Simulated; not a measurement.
**1T-SbSeI monolayer in a perpendicular field**

Aim: how the 1T-SbSeI monolayer screens a field along its normal, and what the field does to its bands. A positive field points along +c.

Calculated with an electronic-structure code; plane-wave DFT, PBE-D3(BJ), built-in PAW (set soft_1); PAW set soft_1.

**1. The starting structure**

The cell holds 3 atoms: 1 I, 1 Sb and 1 Se. Cell: a = 4.201 Å, b = 4.201 Å, c = 37.000 Å, α = 90.0°, β = 90.0°, γ = 120.0°. Vacuum lies along c.

**2. Relaxation**

The starting cell is a guess, so the in-plane lattice and the atoms are relaxed first, with the slab cut off from its images along the normal.

Input file input.yaml:

```yaml
crystal:
  lattice:
    - [4.20075, 0.0, 0.0]
    - [-2.100375, 3.6379562149, 0.0]
    - [0.0, 0.0, 36.9995153511]
  atoms:
    - { symbol: I, position: [0.6666666667, 0.3333333333, 0.4594654778] }
    - { symbol: Sb, position: [0.0, 0.0, 0.5060811938] }
    - { symbol: Se, position: [0.3333333333, 0.6666666667, 0.5405345222] }
  periodic: [true, true, false]
kpoints:
  mp_grid: { grid: [12, 12, 1] }
hamiltonian:
  xc: pbe
  dispersion: d3bj
  pseudopotentials: { kind: paw, paw: { folder: soft_1 } }
scf:
  occupations: { method: fermi_dirac, width: 0.05 }
  convergence: { dr2_threshold: 1.0e-09 }
relax:
  f_tol: 0.004
  max_steps: 90
  cell: {}
output:
  write_potential: true
  write_density: true
  volumetric_format: npy
```

The run is started by

```sh
$ dft run input.yaml --threads 2 --pin off --max-ram 3072MiB --backend cpu --events-out ev --progress --plain --runs-dir out
```

Numbers of over 12 decimals in the logs are rounded to 6 here.

The log of the run:

```text
Warning: relax.cell: scf.convergence.dr2_threshold = 1e-9 eV is looser than the 1.7752802934e-10 eV advised for a relaxation that steers and ends on the stress (1e-10 eV for each atom of the cell: 3, times the square of relax.cell.stress_2d_tol = 0.05 N/m over 13.0 Å (the atoms' height at the walk's start and 5 Å past either face), 3.846e-2 GPa, over a crystal's default 0.05). What an SCF threshold leaves in a stress goes as its square root, and in the free energy as the threshold itself, and one threshold admits the most on a small cell: [figures from the program's tests cut] Set scf.convergence.dr2_threshold to 1.7752802934e-10 eV or tighter. [rest of the remark cut]
Engine: dft, x86_64-unknown-linux-gnu
Pseudopotentials: kind: paw
Pseudopotential: I, paw, valence charge 17, recommended cutoff 420 eV (normal), soft_1/I.paw
Pseudopotential: Sb, paw, valence charge 15, recommended cutoff 420 eV (normal), soft_1/Sb.paw
Pseudopotential: Se, paw, valence charge 16, recommended cutoff 420 eV (normal), soft_1/Se.paw
Functional definition: PBE
  parameter kappa = 0.804
  parameter beta = 0.066725
  exchange = pbe_x(kappa = kappa, mu = beta*pi^2/3)
  correlation = pbe_c(beta = beta)
Crystal: 3 atoms, lattice volume = 565.432 Å³
Basis set: ecut = 420 eV, 10857 PW (Γ), exchange–correlation on 60×60×500 points (8 copies of the dense FFT grid, shifted against one another)
Bands: 29, of which v1, the nominal top of the filled ones, is band 24 counted from 1 (23 counted from 0)
Symmetry: 6 space group operations
Space group: P3m1 (ITA 156), of the structure as read, at distance tolerance 8.3e-5 Å
k-points: 19 of 144 (time reversal used)
Non-local potential: I, projectors of the file, l = 0: 2, l = 1: 2, l = 2: 2, l = 3: 1
Non-local potential: Sb, projectors of the file, l = 0: 2, l = 1: 2, l = 2: 2, l = 3: 1
Non-local potential: Se, projectors of the file, l = 0: 2, l = 1: 2, l = 2: 3, l = 3: 1
PAW form: soft (Blöchl's): semilocal exchange-correlation on the pseudo side does not see the compensation charge
PAW one-centre angular grid: I, 590 points (default); XC on 64 Gauss nodes
PAW one-centre angular grid: Sb, 590 points (default); XC on 64 Gauss nodes
PAW one-centre angular grid: Se, 590 points (default); XC on 64 Gauss nodes
Initial density: superposition of atomic densities (neutral atoms: chi_scale 0, normalization atom)
Initial wavefunctions: pseudopotential atomic-orbital guess
Functional: x = pbe(κ = 0.804, μ = 0.219515), c = pbe(β = 0.066725)
SCF iter   1: F=—  HF=-19468.260042 eV  |F-HF|=—  |Δ(HF+E_count)|=         —  Δρ=9.98e-3  dr2=1.67e0  ethr=3.10e-3  ⟨swp⟩=17.6  Hψ=4069  notcnv=0
preconditioner: auto → Resta (q_TF=auto, 1.809 Å⁻¹)  ε∞=1.5  [insulator: Δε(μ)=0.988 eV  Ē_g=9.679 eV  σ=0.050 eV  W_gap=1.00  n_scr=62 (ndim 8)  ℏωp=6.6 eV  f_vac=0.811  D(μ)=0.00/eV (n_scr^D=0)  ε∞_Penn≈1.5  vacuum switching on, ρ_ref=6.8e-3 e/Å³]
SCF iter   2: F=—  HF=-19468.497571 eV  |F-HF|=—  |Δ(HF+E_count)|=   2.38e-1  Δρ=9.84e-3  dr2=5.85e0  ethr=3.10e-3  ⟨swp⟩=5.3  Hψ=1164  notcnv=0  defer=13  recentre
SCF iter   3: F=—  HF=-19468.040740 eV  |F-HF|=—  |Δ(HF+E_count)|=   4.57e-1  Δρ=5.73e-3  dr2=7.58e-1  ethr=3.10e-3  ⟨swp⟩=4.8  Hψ=1354  notcnv=0  defer=13
SCF iter   4: F=—  HF=-19467.945132 eV  |F-HF|=—  |Δ(HF+E_count)|=   9.56e-2  Δρ=2.05e-3  dr2=1.83e-2  ethr=1.58e-3  ⟨swp⟩=3.4  Hψ=926  notcnv=0  defer=13
SCF iter   5: F=—  HF=-19467.944802 eV  |F-HF|=—  |Δ(HF+E_count)|=   3.30e-4  Δρ=6.07e-4  dr2=2.31e-3  ethr=3.80e-5  ⟨swp⟩=3.7  Hψ=1272  notcnv=0  defer=13
SCF iter   6: F=—  HF=-19467.944500 eV  |F-HF|=—  |Δ(HF+E_count)|=   3.01e-4  Δρ=1.66e-4  dr2=1.41e-4  ethr=4.82e-6  ⟨swp⟩=3.3  Hψ=879  notcnv=0  defer=13
SCF iter   7: F=—  HF=-19467.944542 eV  |F-HF|=—  |Δ(HF+E_count)|=   4.17e-5  Δρ=4.75e-5  dr2=8.11e-6  ethr=2.94e-7  ⟨swp⟩=3.1  Hψ=918  notcnv=0  defer=13
SCF iter   8: F=—  HF=-19467.944539 eV  |F-HF|=—  |Δ(HF+E_count)|=   2.61e-6  Δρ=1.19e-5  dr2=1.25e-6  ethr=1.69e-8  ⟨swp⟩=3.3  Hψ=1048  notcnv=0  defer=13
SCF iter   9: F=—  HF=-19467.944399 eV  |F-HF|=—  |Δ(HF+E_count)|=   1.40e-4  Δρ=2.69e-6  dr2=4.48e-8  ethr=2.61e-9  ⟨swp⟩=3.1  Hψ=1115  notcnv=0  defer=13
SCF iter  10: F=—  HF=-19467.944399 eV  |F-HF|=—  |Δ(HF+E_count)|=   4.21e-8  Δρ=7.40e-7  dr2=4.36e-9  ethr=9.33e-11  ⟨swp⟩=3.1  Hψ=1139  notcnv=0  defer=13
SCF iter  11: F=-19467.944399 eV  HF=-19467.944399 eV  |F-HF|=1.60e-10  |Δ(HF+E_count)|=   4.07e-9  Δρ=2.31e-7  dr2=5.27e-10  ethr=2.08e-12  ⟨swp⟩=12.3  Hψ=3864  notcnv=0
SCF 1 converged in 11 iterations: F = -19467.944399 eV  dr2 = 5.27e-10
  greatest PAW one-centre occupation: 1.000 electrons in one spin orbital (limit 2), on the Se atom at site 2 (counted from 0), in its partial waves of l = 2
relax step   1: F+E_penalty+E_count = -19467.94439897 eV  Δ(F+E_penalty+E_count) = +0.000e0 eV  max|allowed force component| = 1.947e0 eV/Å  Δτ_max = 0.0000 Å  P = +2.677 N/m  Ω = 565.432 Å³  fix = [c, alpha, beta]  reactions: c +0.000 N/m  (11 SCF iters, accepted)
Crystal: 3 atoms, lattice volume = 568.326 Å³
Basis set: ecut = 420 eV, 10977 PW (Γ), exchange–correlation on 60×60×500 points (8 copies of the dense FFT grid, shifted against one another)
Initial density: handed on by an earlier stage of this run
Initial wavefunctions: those handed on with the density
iter 1 solved again at ethr=5.78e-4 eV; its pass at ethr=3.10e-3 eV (dr2=2.77e-1 eV) is discarded
SCF iter   1: F=—  HF=-19468.345261 eV  |F-HF|=—  |Δ(HF+E_count)|=         —  Δρ=2.68e-3  dr2=2.82e-1  ethr=5.78e-4  ⟨swp⟩=2.1  Hψ=3587  notcnv=0
preconditioner: auto → Resta (q_TF=auto, 1.807 Å⁻¹)  ε∞=1.5  [insulator: Δε(μ)=1.071 eV  Ē_g=9.188 eV  σ=0.050 eV  W_gap=1.00  n_scr=62 (ndim 8)  ℏωp=6.6 eV  f_vac=0.804  D(μ)=0.00/eV (n_scr^D=0)  ε∞_Penn≈1.5  vacuum switching on, ρ_ref=6.1e-3 e/Å³]
SCF iter   2: F=—  HF=-19468.509710 eV  |F-HF|=—  |Δ(HF+E_count)|=   1.64e-1  Δρ=5.44e-3  dr2=2.39e0  ethr=5.78e-4  ⟨swp⟩=5.8  Hψ=1739  notcnv=0  defer=12  recentre
SCF iter   3: F=—  HF=-19468.319962 eV  |F-HF|=—  |Δ(HF+E_count)|=   1.90e-1  Δρ=1.49e-3  dr2=3.26e-2  ethr=5.78e-4  ⟨swp⟩=5.4  Hψ=1295  notcnv=0  defer=11
SCF iter   4: F=—  HF=-19468.315810 eV  |F-HF|=—  |Δ(HF+E_count)|=   4.15e-3  Δρ=3.01e-4  dr2=5.37e-4  ethr=6.80e-5  ⟨swp⟩=2.9  Hψ=906  notcnv=0  defer=11
SCF iter   5: F=—  HF=-19468.315809 eV  |F-HF|=—  |Δ(HF+E_count)|=   1.55e-6  Δρ=1.29e-4  dr2=6.51e-5  ethr=1.12e-6  ⟨swp⟩=3.2  Hψ=989  notcnv=0  defer=11
SCF iter   6: F=—  HF=-19468.315832 eV  |F-HF|=—  |Δ(HF+E_count)|=   2.30e-5  Δρ=4.12e-5  dr2=1.19e-5  ethr=1.36e-7  ⟨swp⟩=2.7  Hψ=993  notcnv=0  defer=11
[...]
SCF iter   5: F=—  HF=-19468.328568 eV  |F-HF|=—  |Δ(HF+E_count)|=   1.94e-4  Δρ=1.38e-4  dr2=7.34e-5  ethr=6.47e-6  ⟨swp⟩=2.0  Hψ=818  notcnv=0  defer=3
SCF iter   6: F=—  HF=-19468.328581 eV  |F-HF|=—  |Δ(HF+E_count)|=   1.35e-5  Δρ=4.22e-5  dr2=9.45e-6  ethr=1.53e-7  ⟨swp⟩=3.9  Hψ=1184  notcnv=0  defer=3
SCF iter   7: F=—  HF=-19468.328579 eV  |F-HF|=—  |Δ(HF+E_count)|=   1.98e-6  Δρ=6.89e-6  dr2=3.93e-7  ethr=1.97e-8  ⟨swp⟩=2.8  Hψ=758  notcnv=0  defer=3
SCF iter   8: F=—  HF=-19468.328447 eV  |F-HF|=—  |Δ(HF+E_count)|=   1.32e-4  Δρ=2.56e-6  dr2=4.24e-8  ethr=8.19e-10  ⟨swp⟩=3.2  Hψ=912  notcnv=0  defer=3
SCF iter   9: F=—  HF=-19468.328447 eV  |F-HF|=—  |Δ(HF+E_count)|=   6.30e-8  Δρ=7.23e-7  dr2=3.86e-9  ethr=8.84e-11  ⟨swp⟩=2.8  Hψ=931  notcnv=0  defer=3
SCF iter  10: F=-19468.328447 eV  HF=-19468.328447 eV  |F-HF|=4.00e-11  |Δ(HF+E_count)|=   4.81e-9  Δρ=1.67e-7  dr2=2.34e-10  ethr=2.08e-12  ⟨swp⟩=11.6  Hψ=3788  notcnv=0
SCF 3 converged in 10 iterations: F = -19468.328447 eV  dr2 = 2.34e-10
relax step   3: F+E_penalty+E_count = -19468.32844681 eV  Δ(F+E_penalty+E_count) = -1.275e-2 eV  max|allowed force component| = 5.825e-1 eV/Å  Δτ_max = 0.1432 Å  P = -1.606 N/m  Ω = 565.213 Å³  energy of the carried Pulay correction = +3.389e-6 eV  fix = [c, alpha, beta]  reactions: c -0.000 N/m  (10 SCF iters, accepted)
[...]
relax step   4: F+E_penalty+E_count = -19468.37199024 eV  Δ(F+E_penalty+E_count) = -4.354e-2 eV  max|allowed force component| = 7.410e-2 eV/Å  Δτ_max = 0.0419 Å  P = -0.673 N/m  Ω = 554.665 Å³  energy of the carried Pulay correction = +1.681e-4 eV  fix = [c, alpha, beta]  reactions: c -0.000 N/m  (9 SCF iters, accepted)
[...]
relax step   5: F+E_penalty+E_count = -19468.38021150 eV  Δ(F+E_penalty+E_count) = -8.221e-3 eV  max|allowed force component| = 7.787e-2 eV/Å  Δτ_max = 0.0192 Å  P = -0.147 N/m  Ω = 543.751 Å³  energy of the carried Pulay correction = +3.418e-4 eV  fix = [c, alpha, beta]  reactions: c -0.000 N/m  (10 SCF iters, accepted)
[...]
relax step   6: F+E_penalty+E_count = -19468.38161836 eV  Δ(F+E_penalty+E_count) = -1.407e-3 eV  max|allowed force component| = 3.314e-2 eV/Å  Δτ_max = 0.0139 Å  P = -0.005 N/m  Ω = 539.029 Å³  energy of the carried Pulay correction = +4.180e-4 eV  fix = [c, alpha, beta]  reactions: c -0.000 N/m  (8 SCF iters, accepted)
[...]
relax step   7: F+E_penalty+E_count = -19468.38168861 eV  Δ(F+E_penalty+E_count) = -7.025e-5 eV  max|allowed force component| = 3.152e-3 eV/Å  Δτ_max = 0.0023 Å  P = +0.003 N/m  Ω = 538.552 Å³  energy of the carried Pulay correction = +4.257e-4 eV  fix = [c, alpha, beta]  reactions: c +0.000 N/m  (7 SCF iters, accepted)
Initial wavefunctions: pseudopotential atomic-orbital guess (no wavefunctions were taken with the density)
iter 1 solved again at ethr=2.18e-6 eV; its pass at ethr=3.10e-3 eV (dr2=1.05e-3 eV) is discarded
SCF iter   1: F=—  HF=-19468.381313 eV  |F-HF|=—  |Δ(HF+E_count)|=         —  Δρ=1.77e-5  dr2=5.89e-7  ethr=2.18e-6  ⟨swp⟩=5.4  Hψ=5723  notcnv=0
eigensolver tolerance schedule: the retry pair's looser diagonalisation over-reported the residual by 1776.20 of it (diagonalisation noise at an unbounded share of the residual, at the tolerance the schedule requests for it); recorded, not acted on — ethr = c·dr2/N_el stays at c = 1.0e-1
preconditioner: auto → Resta (q_TF=auto, 1.823 Å⁻¹)  ε∞=1.6  [insulator: Δε(μ)=1.345 eV  Ē_g=9.120 eV  σ=0.050 eV  W_gap=1.00  n_scr=50 (ndim 8)  ℏωp=6.8 eV  f_vac=0.797  D(μ)=0.00/eV (n_scr^D=0)  ε∞_Penn≈1.6  vacuum switching on, ρ_ref=6.0e-3 e/Å³]
SCF iter   2: F=—  HF=-19468.381307 eV  |F-HF|=—  |Δ(HF+E_count)|=   5.95e-6  Δρ=7.22e-6  dr2=3.39e-7  ethr=1.23e-9  ⟨swp⟩=4.6  Hψ=1535  notcnv=0
SCF iter   3: F=—  HF=-19468.381308 eV  |F-HF|=—  |Δ(HF+E_count)|=   2.23e-7  Δρ=6.28e-6  dr2=2.34e-6  ethr=7.07e-10  ⟨swp⟩=2.4  Hψ=845  notcnv=0  recentre
SCF iter   4: F=—  HF=-19468.381307 eV  |F-HF|=—  |Δ(HF+E_count)|=   1.66e-7  Δρ=3.26e-6  dr2=8.88e-8  ethr=7.07e-10  ⟨swp⟩=2.8  Hψ=724  notcnv=0
SCF iter   5: F=—  HF=-19468.381307 eV  |F-HF|=—  |Δ(HF+E_count)|=   1.76e-8  Δρ=8.57e-7  dr2=1.54e-9  ethr=1.85e-10  ⟨swp⟩=2.0  Hψ=655  notcnv=0
SCF iter   6: F=-19468.381307 eV  HF=-19468.381307 eV  |F-HF|=2.11e-10  |Δ(HF+E_count)|=   1.30e-9  Δρ=3.43e-7  dr2=2.39e-10  ethr=2.08e-12  ⟨swp⟩=16.9  Hψ=4276  notcnv=0
SCF 8 converged in 6 iterations: F = -19468.381307 eV  dr2 = 2.39e-10
relax step   8: F+E_penalty+E_count = -19468.38130745 eV  Δ(F+E_penalty+E_count) = +3.812e-4 eV  max|allowed force component| = 3.173e-3 eV/Å  Δτ_max = 0.0000 Å  P = +0.002 N/m  Ω = 538.552 Å³  fix = [c, alpha, beta]  reactions: c +0.000 N/m  stress off target by 1.55e-3 N/m on what of the cell is left free  SCF on the basis re-selected at this cell (its energy is not comparable with the rows above)  (6 SCF iters)
basis re-selected at this cell: Δ(F+E_penalty+E_count) = +3.812e-4 eV, ΔP = -0.001 N/m vs the last step (what re-selecting the basis moved, of the pressure what is left beyond the Pulay correction that the steps carried, after the strain that the cell walked since its last selection, with what the two solves' SCF thresholds leave and, on support functions, any second-order correction that the steps lacked; it is no m [...]
SCF converged after 6 iterations
Free energy (F): -19468.381307 eV
Harris-Foulkes:  -19468.381307 eV  (|F-HF|=2.11e-10)
Internal energy: -19468.381307 eV  (E = F + TS)
E sigma→0 (E₀):  -19468.381307 eV
Entropy (-TS):   -0.000000 eV (-0.000 meV/atom)
Fermi energy:    -4.831880 eV
--- Per-component energies (eV) ---
  E_band       = -1566.653168
  E_kinetic    = 429.845127
  E_local      = -112881.696378  (includes V_loc(G=0)·N_el)
  E_nonlocal   = 147.903727
  E_hartree    = 55947.363869
  E_xc         = -292.368876
  E_vxc        = -292.426874  (∫ρ·V_xc dr)
  E_paw        = -11452.271386  (= ΣΔE_a)
  E_vpaw       = -865.005180  (= ΣTr[D̂ρ^β])
  E_aug_tail   = -0.002711  (compensation charges beyond the density's cutoff)
  E_ewald      = 48633.646205
  E_disp       = -0.800885  (pairwise vdW)
  E_smearing   = -0.000000  (= −TS)
  E_closure    = -0.000000  (closes the sum)
  Σ components = -19468.381307   (vs F -19468.381307, Δ=0.00e0)
--- Forces (eV/Å), atoms counted from 1 ---
  atom   1  I      0.00000000     0.00000000    -0.00317266
  atom   2  Sb     0.00000000     0.00000000     0.00236355
  atom   3  Se     0.00000000    -0.00000000     0.00080902
  max |Σ_I F_I| component: 9.08e-8 eV/Å
--- 2D stress c σ (N/m, compression-positive) ---
        0.001548       0.000000      -0.000000
        0.000000       0.001548      -0.000000
       -0.000000      -0.000000       0.000000
  P = ½ c Tr σ = 0.0015 N/m
--- Band table (eV; the first three rows and the last of 19) ---
  k-point 0: bands = [... 20 lower, -7.1807, -6.3231, -6.3231, -6.1402, -4.2229, -3.4650, -3.4650, -0.5723, ... 1 higher]
  k-point 1: bands = [... 20 lower, -7.3216, -6.6817, -6.3261, -5.7907, -4.0115, -3.4210, -3.3500, -0.4429, ... 1 higher]
  k-point 2: bands = [... 20 lower, -7.6337, -7.2027, -6.3794, -5.5954, -3.9004, -3.0763, -2.9360, -0.2792, ... 1 higher]
  k-point 18: bands = [... 20 lower, -9.2145, -7.3156, -7.3003, -6.1428, -2.6862, -2.6333, -1.9817, 1.5052, ... 1 higher]
  the weakly bound empty levels are not read free of the cell's end (no_gap_told)
--- Relaxed structure (7 steps of the walk, 7 accepted, 1 SCFs on fresh bases) ---
  F+E_penalty+E_count = -19468.38130745 eV   max|allowed force component| = 3.173e-3 eV/Å   (the final SCF, on the basis selected at the relaxed cell)
  cell:  # Å, volume = 538.5524 Å³
    - [4.099687, 0.0, 0]
    - [-2.049843, 3.550433, 0]
    - [0, 0, 36.9995153511]
  atoms:
    - { symbol: I, position: [0.666667, 0.333333, 0.450453] }
    - { symbol: Sb, position: [0, 0, 0.507644] }
    - { symbol: Se, position: [0.333333, 0.666667, 0.547984] }
```

Elapsed: 71 s, on 2 threads of Intel Xeon Platinum 8559C (Emerald Rapids), shared host; peak memory 1 GiB.

Relaxation path:

```csv
step,energy less that of the first step (eV),largest force component (eV/Å),volume (Å³)
1,0.0000,1.9474,565.43
2,-0.3713,0.4855,568.33
3,-0.3840,0.5825,565.21
4,-0.4276,0.0741,554.66
5,-0.4358,0.0779,543.75
6,-0.4372,0.0331,539.03
7,-0.4373,0.0032,538.55
8*,-0.4369,0.0032,538.55
```

Relaxation steps marked * repeat the geometry before them on a plane-wave basis chosen anew for their cell, so energy and pressure can jump there.

The run keeps the 6 symmetry operations that it works with, so distortions that break them were not tested.

```csv
cell as run,before,after,change
a (Å),4.201,4.100,-2.4 %
b (Å),4.201,4.100,-2.4 %
```

The atoms that moved most (Å, along periodic axes as changes of fractional coordinates times the final cell, across vacuum about the mean position):

```csv
atom,dx,dy,dz,length
I1,0.000,0.000,-0.333,0.333
Se3,0.000,0.000,0.276,0.276
Sb2,0.000,0.000,0.058,0.058
```

Final coordinates:

```
I Sb Se
1.0
     4.09969    0.00000    0.00000
    -2.04984    3.55043    0.00000
     0.00000    0.00000   36.99952
I Sb Se
1 1 1
Direct
  0.66667 0.33333 0.45045
  0.00000 0.00000 0.50764
  0.33333 0.66667 0.54798
```

The lattice constant a goes from 4.201 to 4.100 Å.

(Part 1 of 2 ends here.)

[Logs are printed without paths, hosts, clocks, repeated set-up lines and the standing remarks that a program may print on its own settings, such as how far it seeks lower states.]

[Hosts, paths, dates, database ids (printed as entryN), source tags and the programs' standing remarks are cut or masked in the printed files.]

[Maps of the electrostatic potential energy from the program leave out the sawtooth potential of an applied field or a dipole correction, so their vacuum need not be flat; planar profiles and work functions include it.]
